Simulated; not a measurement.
**Lattice dynamics of SbAs (model cell, started as layered BN type)**

It takes space group P6_3/mmc (No. 194, hexagonal). Conventional cell: a = 4.814 Å, b = 4.814 Å, c = 5.773 Å, α = 90.00°, β = 90.00°, γ = 120.00°. Nearest to Sb lie 5 As at 2.78 to 2.89 Å. As has 5 Sb at 2.78 to 2.89 Å nearest. Farther neighbours are not listed.

```xyz
4
Lattice="4.8143 0.0000 0.0000 -2.4072 4.1693 0.0000 0.0000 0.0000 5.7733" Properties=species:S:1:pos:R:3 pbc="T T T"
Sb    0.0000    2.7795    1.4433
Sb    2.4072    1.3898    4.3299
As    2.4072    1.3898    1.4433
As    0.0000    2.7795    4.3299
```

- method: DFT LDA, scalar-relativistic, plane waves, PAW
- program: unnamed code
- settings of one run: cutoff 420 eV, 12×12×6 k-mesh, 3×3×2 q-mesh, Methfessel-Paxton occupations, smearing width 0.2 eV
- cost: 2 runs, 6.8 min in all on 4 threads of Intel Xeon 6975P-C (Granite Rapids), shared host (the runs of this entry)
- notes: The structure was built from a prototype and need not be the compound’s stable phase. The program’s warnings: eigensolver not converged, phonon interpolation lacks quadrupole term and vibrations at or below zero. With no gap, or one that is small against the smearing, the frequencies hang on the k mesh and the smearing, most of all near Kohn anomalies. Spin-orbit coupling is left out, which can matter for the heavy elements here. A phonon run warned that its eigensolver left some bands unconverged in a pass. The starting cell was built on a prototype and not taken from a measurement, so the phase need not exist. These are harmonic frequencies at zero temperature: anharmonic shifts, linewidths and thermal expansion are left out.
- space group (within 0.01 Å): P6_3/mmc
- volume per atom: 29.0 Å³
- electronic character: no gap on this mesh
- highest optical mode at the zone centre (no LO-TO term): 158 cm⁻¹
- lowest optical zone-centre mode: -127 cm⁻¹
- lowest mode on the q mesh (acoustic modes at Γ apart): -127 cm⁻¹
- highest frequency on the path or at a solved wavevector: 158 cm⁻¹
- imaginary modes on the 3×3×2 q mesh: yes

Modes are clearly imaginary (beyond 10i cm⁻¹) at 3 of the 6 irreducible wavevectors, most at Γ (126.7i cm⁻¹), so this structure is not a minimum of the energy. The optical modes at Γ span -127 to 158 cm⁻¹ (negative means imaginary).

[Logs are printed without paths, hosts, clocks, repeated set-up lines and the standing remarks that a program may print on its own settings, such as how far it seeks lower states.]

[Hosts, paths, dates, database ids (printed as entryN), source tags and the programs' standing remarks are cut or masked in the printed files.]
